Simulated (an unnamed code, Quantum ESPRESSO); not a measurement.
# Ni(100), 5 layers, one monolayer of C on top sites: vacuum level and surface dipole, part 9 of 12

Aim: the work function of each face of Ni(100), 5 layers, one monolayer of C on top sites, and how it moves with functional, pseudopotentials and boundary condition.

Quantum ESPRESSO 7.5; plane-wave DFT, PBE, GBRV ultrasoft pseudopotentials; geometry and cross-check by the unnamed code with PAW datasets.

So far. Step 13 (Self-consistent run: revPBE, GBRV ultrasoft): The upper face goes from 6.526 eV (PBE, GBRV) to 6.429 eV, a change of -0.096 eV. Step 14 (Self-consistent run, with startingpot = atomic): The message is a late symptom: the SCF loop had diverged, with an estimated accuracy of 4.31e+04 Ry in its last cycle.

## Step 16: SCF with pw.x: PW91, GBRV ultrasoft

Level of this step: plane-wave DFT, PW91, GBRV ultrasoft pseudopotentials made under PBE (Quantum ESPRESSO).

The run with open boundaries is repeated, now from the density of the periodic run.

gbrv-pw91.in reads:

```
&control
  prefix = 'gbrv-pw91'
  outdir = './out'
  pseudo_dir = './pseudo'
  calculation = 'scf'
  tprnfor = .true.
/
&system
  ibrav = 0
  nat = 6
  ntyp = 2
  ecutwfc = 40
  ecutrho = 200
  input_dft = 'pw91'
  occupations = 'smearing'
  smearing = 'mv'
  degauss = 0.02
  assume_isolated = 'esm'
  esm_bc = 'bc1'
  nspin = 2
  starting_magnetization(1) = 0.12
/
&electrons
  conv_thr = 1e-07
  mixing_beta = 0.4
  electron_maxstep = 120
  mixing_mode = 'local-TF'
  startingpot = 'file'
/
ATOMIC_SPECIES
  Ni  58.6934  ni_pbe_v1.4.uspp.F.UPF
  C   12.0110  c_pbe_v1.2.uspp.F.UPF
CELL_PARAMETERS angstrom
  2.48901586980000 0.00000000000000 0.00000000000000
  0.00000000000000 2.48901586980000 0.00000000000000
  0.00000000000000 0.00000000000000 26.04000000000000
ATOMIC_POSITIONS crystal
  Ni  0.000000000000 0.000000000000 -0.168558319898
  Ni  0.500000000000 0.500000000000 -0.100969994298
  Ni  0.000000000000 0.000000000000 -0.033381668598
  Ni  0.500000000000 0.500000000000 0.033440695370
  Ni  -0.000000000000 0.000000000000 0.104249706540
  C   0.000000000000 0.000000000000 0.168558319898
K_POINTS automatic
  12 12 1 0 0 0
```

Command:

```console
> cp -r out/gbrv-pw91.pre.save out/gbrv-pw91.save
> OMP_NUM_THREADS=1 mpirun -n 4 pw.x -nk 4 -in gbrv-pw91.in > gbrv-pw91.out
```

The log of the run:

```text
[banner, memory and clock lines left out]
Program PWSCF v.7.5 starts
[citation notice left out]

[...]
Message from routine setup:
[...]
bravais-lattice index     =            0
     lattice parameter (alat)  =       4.7036  a.u.
     unit-cell volume          =    1088.6616 (a.u.)^3
     number of atoms/cell      =            6
     number of atomic types    =            2
     number of electrons       =        94.00
     number of Kohn-Sham states=           56
     kinetic-energy cutoff     =      40.0000  Ry
     charge density cutoff     =     200.0000  Ry
     scf convergence threshold =      1.0E-07
     mixing beta               =       0.4000
     number of iterations used =            8  local-TF  mixing
     Exchange-correlation= PW91
                           (   1   4   2   2   0   0   0)

     Effective Screening Medium Method
     Boundary Conditions: Vacuum-Slab-Vacuum
     total charge in unit cell        =   0.0000
     grid points for fit at edges     =        4

[...]
PseudoPot. # 1 for Ni read from file:
     ./pseudo/ni_pbe_v1.4.uspp.F.UPF
     Pseudo is Ultrasoft + core correction, Zval = 18.0
     Generated by new atomic code, or converted to UPF format
     Using radial grid of  865 points,  6 beta functions with:
                l(1) =   0
                l(2) =   0
                l(3) =   1
                l(4) =   1
                l(5) =   2
                l(6) =   2
     Q(r) pseudized with 10 coefficients,  rinner =    0.980   0.980   0.980
                                                       0.980   0.980

     PseudoPot. # 2 for C  read from file:
     ./pseudo/c_pbe_v1.2.uspp.F.UPF
     Pseudo is Ultrasoft + core correction, Zval =  4.0
     Generated by new atomic code, or converted to UPF format
     Using radial grid of  721 points,  4 beta functions with:
                l(1) =   0
                l(2) =   0
                l(3) =   1
                l(4) =   1
     Q(r) pseudized with  8 coefficients,  rinner =    1.100   1.100   1.100

     atomic species   valence    mass     pseudopotential
     Ni               18.00    58.69340     Ni( 1.00)
     C                 4.00    12.01100     C ( 1.00)

     Starting magnetic structure
     atomic species   magnetization
     Ni              0.120
     C               0.000

      8 Sym. Ops. (no inversion) found

[...]
number of k points=    28  Marzari-Vanderbilt smearing, width (Ry)=  0.0200
[...]
Dense  grid:    52065 G-vectors     FFT dimensions: (  24,  24, 225)

     Smooth grid:    37235 G-vectors     FFT dimensions: (  20,  20, 200)

     Check: negative core charge=   -0.000013
     Generating pointlists ...
     new r_m :   0.2775 (alat units)  1.3054 (a.u.) for type    1
     new r_m :   0.2775 (alat units)  1.3054 (a.u.) for type    2

     The initial density is read from file :
     ./out/gbrv-pw91.save/charge-density

     negative rho (up, down):  3.571E-04 4.212E-04
     Starting wfcs are   69 randomized atomic wfcs

     Self-consistent Calculation

     iteration #  1     ecut=    40.00 Ry     beta= 0.40
     Davidson diagonalization with overlap
     c_bands:  3 eigenvalues not converged
     c_bands:  4 eigenvalues not converged
     c_bands:  5 eigenvalues not converged
     c_bands:  5 eigenvalues not converged
     c_bands:  4 eigenvalues not converged
     c_bands:  2 eigenvalues not converged
     c_bands:  2 eigenvalues not converged
     c_bands:  4 eigenvalues not converged
     c_bands:  5 eigenvalues not converged
     c_bands:  5 eigenvalues not converged
     c_bands:  5 eigenvalues not converged
     c_bands:  3 eigenvalues not converged
     c_bands:  2 eigenvalues not converged
     c_bands:  5 eigenvalues not converged
     ethr =  1.00E-05,  avg # of iterations = 24.6

     negative rho (up, down):  5.860E-04 5.963E-04

     total energy              =   -1728.17363688 Ry
     estimated scf accuracy    <       4.08248805 Ry

     total magnetization       =     2.29 Bohr mag/cell
     absolute magnetization    =     2.78 Bohr mag/cell

     iteration #  2     ecut=    40.00 Ry     beta= 0.40
[...]
negative rho (up, down):  6.866E-04 7.429E-04

[...]
total energy              =   -1728.14949238 Ry
     estimated scf accuracy    <       6.85063973 Ry

     total magnetization       =     2.60 Bohr mag/cell
     absolute magnetization    =     3.02 Bohr mag/cell

     iteration #  3     ecut=    40.00 Ry     beta= 0.40
[...]
negative rho (up, down):  9.140E-04 8.793E-04

[...]
total energy              =   -1728.25194159 Ry
     estimated scf accuracy    <       1.37387578 Ry

     total magnetization       =     2.66 Bohr mag/cell
     absolute magnetization    =     3.10 Bohr mag/cell

     iteration #  4     ecut=    40.00 Ry     beta= 0.40
[...]
negative rho (up, down):  1.225E-03 1.167E-03

[...]
total energy              =   -1728.25370710 Ry
     estimated scf accuracy    <       0.77903389 Ry

     total magnetization       =     2.63 Bohr mag/cell
     absolute magnetization    =     3.06 Bohr mag/cell

     iteration #  5     ecut=    40.00 Ry     beta= 0.40
[...]
negative rho (up, down):  1.393E-03 1.333E-03

[...]
total energy              =   -1728.25575184 Ry
     estimated scf accuracy    <       0.08419595 Ry

     total magnetization       =     2.70 Bohr mag/cell
     absolute magnetization    =     3.12 Bohr mag/cell

     iteration #  6     ecut=    40.00 Ry     beta= 0.40
[...]
c_bands:  2 eigenvalues not converged
     c_bands:  2 eigenvalues not converged
     c_bands:  2 eigenvalues not converged
     c_bands:  2 eigenvalues not converged
     c_bands:  2 eigenvalues not converged
     c_bands:  2 eigenvalues not converged
     c_bands:  2 eigenvalues not converged
     c_bands:  2 eigenvalues not converged
[...]
negative rho (up, down):  1.289E-03 1.250E-03

[...]
total energy              =   -1728.25675655 Ry
     estimated scf accuracy    <       0.00408013 Ry

     total magnetization       =     2.78 Bohr mag/cell
     absolute magnetization    =     3.19 Bohr mag/cell

[...]
iteration # 27     ecut=    40.00 Ry     beta= 0.40
[...]
negative rho (up, down):  3.390E-04 4.029E-04

[...]
total energy              =   -1728.25735511 Ry
     estimated scf accuracy    <       0.00000148 Ry

     total magnetization       =     2.80 Bohr mag/cell
     absolute magnetization    =     3.22 Bohr mag/cell

     iteration # 28     ecut=    40.00 Ry     beta= 0.40
[...]
negative rho (up, down):  3.407E-04 4.046E-04

[...]
total energy              =   -1728.25735216 Ry
     estimated scf accuracy    <       0.00000010 Ry

     total magnetization       =     2.80 Bohr mag/cell
     absolute magnetization    =     3.22 Bohr mag/cell

     iteration # 29     ecut=    40.00 Ry     beta= 0.40
[...]
c_bands:  1 eigenvalues not converged
     c_bands:  1 eigenvalues not converged
     c_bands:  1 eigenvalues not converged
[...]
negative rho (up, down):  3.416E-04 4.055E-04

[...]
total energy              =   -1728.25734726 Ry
     estimated scf accuracy    <       0.00000012 Ry

     total magnetization       =     2.80 Bohr mag/cell
     absolute magnetization    =     3.22 Bohr mag/cell

     iteration # 30     ecut=    40.00 Ry     beta= 0.40
[...]
negative rho (up, down):  3.562E-04 4.200E-04

     Magnetic moment per site  (integrated on atomic sphere of radius R)
     atom   1 (R=0.278)  charge= 14.5284  magn=  0.7417
     atom   2 (R=0.278)  charge= 14.5093  magn=  0.7000
     atom   3 (R=0.278)  charge= 14.5104  magn=  0.6695
     atom   4 (R=0.278)  charge= 14.5204  magn=  0.5928
     atom   5 (R=0.278)  charge= 14.5234  magn=  0.0741
     atom   6 (R=0.278)  charge=  1.9736  magn=  0.0104

[...]
End of self-consistent calculation

 ------ SPIN UP ------------

          k = 0.0000 0.0000 0.0000 (  4687 PWs)   bands (ev):

  -109.6617-109.5493-109.5131-109.2660-109.1758 -70.6684 -69.9903 -69.8847
   -69.8671 -69.8671 -69.8220 -69.8220 -69.6943 -69.6943 -69.6085 -69.6085
   -69.6061 -69.5691 -69.5691 -69.4306 -17.9119 -14.3689 -13.0665 -11.4607
   -10.5509 -10.3569  -9.8425  -9.4138  -9.2703  -8.9948  -8.5714  -8.2977
    -8.2068  -8.2068  -7.9922  -7.9922  -7.4742  -7.4231  -7.4231  -7.3096
    -7.1023  -7.0437  -6.8036  -6.7543  -6.7543  -6.6417  -6.4683  -6.3785
    -6.3785  -6.3654  -5.9556  -4.2435  -1.8812  -1.8812  -0.8729   0.1190

          k = 0.0000 0.0833 0.0000 (  4689 PWs)   bands (ev):

  -109.6610-109.5483-109.5126-109.2653-109.1751 -70.6678 -69.9887 -69.8930
   -69.8669 -69.8658 -69.8299 -69.8218 -69.7025 -69.6936 -69.6162 -69.6081
   -69.6045 -69.5764 -69.5685 -69.4299 -17.7963 -14.1923 -12.9048 -11.3193
   -10.4599 -10.2481  -9.7860  -9.3730  -9.2109  -8.9587  -8.5564  -8.3298
    -8.2233  -8.1826  -8.0361  -7.9878  -7.7433  -7.4754  -7.4048  -7.1800
    -7.0540  -7.0508  -6.9397  -6.9032  -6.7668  -6.6229  -6.5869  -6.5370
    -6.4360  -6.3313  -5.5219  -3.8093  -2.3467  -1.8319  -0.7004   0.2853

[...]
the Fermi energy is    -5.7595 ev

!    total energy              =   -1728.25727975 Ry
     estimated scf accuracy    <       0.00000007 Ry
     smearing contrib. (-TS)   =       0.00069092 Ry
     internal energy E=F+TS    =   -1728.25797067 Ry

     The total energy is F=E-TS. E is the sum of the following terms:
     one-electron contribution =   28389.55997675 Ry
     hartree contribution      =  -14214.15776613 Ry
     xc contribution           =    -181.72219858 Ry
     ewald contribution        =  -15721.93798271 Ry

     total magnetization       =     2.80 Bohr mag/cell
     absolute magnetization    =     3.22 Bohr mag/cell

     convergence has been achieved in  30 iterations

     negative rho (up, down):  3.562E-04 4.200E-04

     Forces acting on atoms (cartesian axes, Ry/au):

     atom    1 type  1   force =     0.00000000    0.00000000    0.01303555
     atom    2 type  1   force =     0.00000000    0.00000000   -0.01688216
     atom    3 type  1   force =     0.00000000    0.00000000    0.00299332
     atom    4 type  1   force =     0.00000000    0.00000000   -0.00133822
     atom    5 type  1   force =     0.00000000    0.00000000   -0.00103227
     atom    6 type  2   force =     0.00000000    0.00000000    0.00038159

     Total force =     0.021608     Total SCF correction =     0.002651
     SCF correction compared to forces is large: reduce conv_thr to get better values

[...]
```

Numbers from this step:

* free energy: -23514.1382 eV
* Fermi energy: -5.760 eV
* site moments: 0.7417, 0.7, 0.6695, 0.5928, 0.0741, 0.0104 μB
* vacuum line at the lower end of the cell, over the Fermi level: 4.935 eV
* vacuum line at the upper end of the cell, over the Fermi level: 6.584 eV

Electrostatic potential energy of an electron; zero at the Fermi level. Table of potential energy, planar mean by z:

```
z (Å)  potential energy, planar mean (eV)
-12.5                                4.94
-12.0                                4.94
-11.5                                4.94
-11.0                                4.94
-10.5                                4.93
-10.0                                4.93
 -9.5                                4.93
 -9.0                                4.93
 -8.5                                4.93
 -8.0                                4.93
 -7.5                                4.92
 -7.0                                4.88
 -6.5                                4.76
 -6.0                                4.29
 -5.5                                2.60
 -5.0                               -4.10
 -4.5                               -20.1
 -4.0                               -11.9
 -3.5                               -2.06
 -3.0                               -12.7
 -2.5                               -19.8
 -2.0                               -4.65
 -1.5                               -4.40
 -1.0                               -19.9
 -0.5                               -12.8
  0.0                               -2.26
  0.5                               -12.6
  1.0                               -19.8
  1.5                               -4.23
  2.0                               -3.08
  2.5                               -17.9
  3.0                               -15.8
  3.5                               -1.13
  4.0                               -4.53
  4.5                               -9.66
  5.0                                1.47
  5.5                                5.56
  6.0                                6.38
  6.5                                6.54
  7.0                                6.58
  7.5                                6.58
  8.0                                6.58
  8.5                                6.58
  9.0                                6.58
  9.5                                6.58
 10.0                                6.58
 10.5                                6.58
 11.0                                6.58
 11.5                                6.58
 12.0                                6.58
 12.5                                6.58
```

The upper face goes from 6.526 eV (PBE, GBRV) to 6.584 eV, a change of +0.058 eV.

## Step 17: Self-consistent run, with startingpot = atomic

Level of this step: plane-wave DFT, LDA, GBRV ultrasoft pseudopotentials (Quantum ESPRESSO 7.5).

gbrv-lda.try.in is the input of step 16 with these lines changed:

```diff
@@ -1,3 +1,3 @@
 &control
-  prefix = 'gbrv-pw91'
+  prefix = 'gbrv-lda'
   outdir = './out'
@@ -13,3 +13,2 @@
   ecutrho = 200
-  input_dft = 'pw91'
   occupations = 'smearing'
@@ -27,7 +26,6 @@
   mixing_mode = 'local-TF'
-  startingpot = 'file'
 /
 ATOMIC_SPECIES
-  Ni  58.6934  ni_pbe_v1.4.uspp.F.UPF
-  C   12.0110  c_pbe_v1.2.uspp.F.UPF
+  Ni  58.6934  ni_lda_v1.4.uspp.F.UPF
+  C   12.0110  c_lda_v1.2.uspp.F.UPF
 CELL_PARAMETERS angstrom
```

Command:

```console
> OMP_NUM_THREADS=1 mpirun -n 4 pw.x -nk 4 -in gbrv-lda.try.in > gbrv-lda.try.out
```

The log of the run:

```text
[banner, memory and clock lines left out]
Program PWSCF v.7.5 starts

          URL

     Message from routine setup:
     using ibrav=0 with symmetry is DISCOURAGED, use correct ibrav instead

     G-vector sticks info

     bravais-lattice index     =            0
     lattice parameter (alat)  =       4.7036  a.u.
     unit-cell volume          =    1088.6616 (a.u.)^3
     number of atoms/cell      =            6
     number of atomic types    =            2
     number of electrons       =        94.00
     number of Kohn-Sham states=           56
     kinetic-energy cutoff     =      40.0000  Ry
     charge density cutoff     =     200.0000  Ry
     scf convergence threshold =      1.0E-07
     mixing beta               =       0.4000
     number of iterations used =            8  local-TF  mixing
     Exchange-correlation= SLA  PZ   NOGX NOGC
                           (   1   1   0   0   0   0   0)

     Effective Screening Medium Method
     Boundary Conditions: Vacuum-Slab-Vacuum
     total charge in unit cell        =   0.0000
     grid points for fit at edges     =        4

     celldm(1)=   4.703558  celldm(2)=   0.000000  celldm(3)=   0.000000
     celldm(4)=   0.000000  celldm(5)=   0.000000  celldm(6)=   0.000000

     crystal axes: (cart. coord. in units of alat)
               a(1) = (   1.000000   0.000000   0.000000 )
               a(2) = (   0.000000   1.000000   0.000000 )
               a(3) = (   0.000000   0.000000  10.461966 )

     reciprocal axes: (cart. coord. in units 2 pi/alat)
               b(1) = (  1.000000  0.000000  0.000000 )
               b(2) = (  0.000000  1.000000  0.000000 )
               b(3) = (  0.000000  0.000000  0.095584 )

     PseudoPot. # 1 for Ni read from file:
     ./pseudo/ni_lda_v1.4.uspp.F.UPF
     Pseudo is Ultrasoft + core correction, Zval = 18.0
     Generated by new atomic code, or converted to UPF format
     Using radial grid of  865 points,  6 beta functions with:
                l(1) =   0
                l(2) =   0
                l(3) =   1
                l(4) =   1
                l(5) =   2
                l(6) =   2
     Q(r) pseudized with 10 coefficients,  rinner =    0.980   0.980   0.980
                                                       0.980   0.980

     PseudoPot. # 2 for C  read from file:
     ./pseudo/c_lda_v1.2.uspp.F.UPF
     Pseudo is Ultrasoft + core correction, Zval =  4.0
     Generated by new atomic code, or converted to UPF format
     Using radial grid of  721 points,  4 beta functions with:
                l(1) =   0
                l(2) =   0
                l(3) =   1
                l(4) =   1
     Q(r) pseudized with  8 coefficients,  rinner =    1.100   1.100   1.100

     atomic species   valence    mass     pseudopotential
     Ni               18.00    58.69340     Ni( 1.00)
[...]
c_bands:  1 eigenvalues not converged
     c_bands:  1 eigenvalues not converged
     c_bands:  1 eigenvalues not converged
     c_bands:  1 eigenvalues not converged
     ethr =  1.00E-02,  avg # of iterations = 92.4

     negative rho (up, down):  2.009E+01 2.086E+01

     total energy              =  -14954.83757565 Ry
     estimated scf accuracy    <   45131.04081633 Ry

     total magnetization       =    -0.31 Bohr mag/cell
     absolute magnetization    =     0.40 Bohr mag/cell

     iteration #  9     ecut=    40.00 Ry     beta= 0.40
     Davidson diagonalization with overlap
     ethr =  1.00E-02,  avg # of iterations =  5.7

     negative rho (up, down):  1.087E+01 1.129E+01

     total energy              =   -5337.95920184 Ry
     estimated scf accuracy    <   45590.93337556 Ry

     total magnetization       =    -0.32 Bohr mag/cell
     absolute magnetization    =     0.41 Bohr mag/cell

     iteration # 10     ecut=    40.00 Ry     beta= 0.40
     Davidson diagonalization with overlap
     ethr =  1.00E-02,  avg # of iterations = 11.0

     negative rho (up, down):  7.998E+01 8.167E+01

     total energy              =  -57942.83592325 Ry
     estimated scf accuracy    <   43598.02080109 Ry

     total magnetization       =    -0.51 Bohr mag/cell
     absolute magnetization    =     0.53 Bohr mag/cell

     iteration # 11     ecut=    40.00 Ry     beta= 0.40
     Davidson diagonalization with overlap
     c_bands:  4 eigenvalues not converged
     c_bands:  5 eigenvalues not converged
     c_bands:  4 eigenvalues not converged
     c_bands:  4 eigenvalues not converged
     c_bands:  4 eigenvalues not converged
     c_bands:  1 eigenvalues not converged
     c_bands:  2 eigenvalues not converged
     c_bands:  1 eigenvalues not converged
     c_bands:  3 eigenvalues not converged
     c_bands:  4 eigenvalues not converged
     c_bands:  5 eigenvalues not converged
     c_bands:  4 eigenvalues not converged
     ethr =  1.00E-02,  avg # of iterations = 66.6

     negative rho (up, down):  9.685E+01 9.461E+01

     total energy              =  -44143.02527824 Ry
     estimated scf accuracy    <   41955.95026860 Ry

     total magnetization       =    -0.17 Bohr mag/cell
     absolute magnetization    =     0.24 Bohr mag/cell

     iteration # 12     ecut=    40.00 Ry     beta= 0.40
     Davidson diagonalization with overlap
     c_bands:  4 eigenvalues not converged
     c_bands:  2 eigenvalues not converged
     c_bands:  4 eigenvalues not converged
     c_bands:  3 eigenvalues not converged
     c_bands:  2 eigenvalues not converged
     c_bands:  1 eigenvalues not converged
     c_bands:  2 eigenvalues not converged
     c_bands:  3 eigenvalues not converged
     c_bands:  5 eigenvalues not converged
     c_bands:  4 eigenvalues not converged
     c_bands:  5 eigenvalues not converged
     ethr =  1.00E-02,  avg # of iterations = 48.9

     negative rho (up, down):  9.109E+01 8.708E+01

     total energy              =  -20624.08564663 Ry
     estimated scf accuracy    <   30501.41238931 Ry

     total magnetization       =    -0.71 Bohr mag/cell
     absolute magnetization    =     0.71 Bohr mag/cell

     iteration # 13     ecut=    40.00 Ry     beta= 0.40
     Davidson diagonalization with overlap
[MPI's abort notice left out]

"abort". This may have caused other processes in the application to be
terminated by signals sent by prterun (as reported here).
```

This try failed: “exit 1”.

The message is a late symptom: the SCF loop had diverged, with an estimated accuracy of 3.05e+04 Ry in its last cycle.

[end of part 9 of 12]

[Logs are printed without paths, hosts, clocks, repeated set-up lines and the standing remarks that a program may print on its own settings, such as how far it seeks lower states.]

[Hosts, paths, dates, database ids (printed as entryN), source tags and the programs' standing remarks are cut or masked in the printed files.]

[Maps of the electrostatic potential energy from the unnamed code leave out the sawtooth potential of an applied field or a dipole correction, so their vacuum need not be flat; planar profiles and work functions include it.]
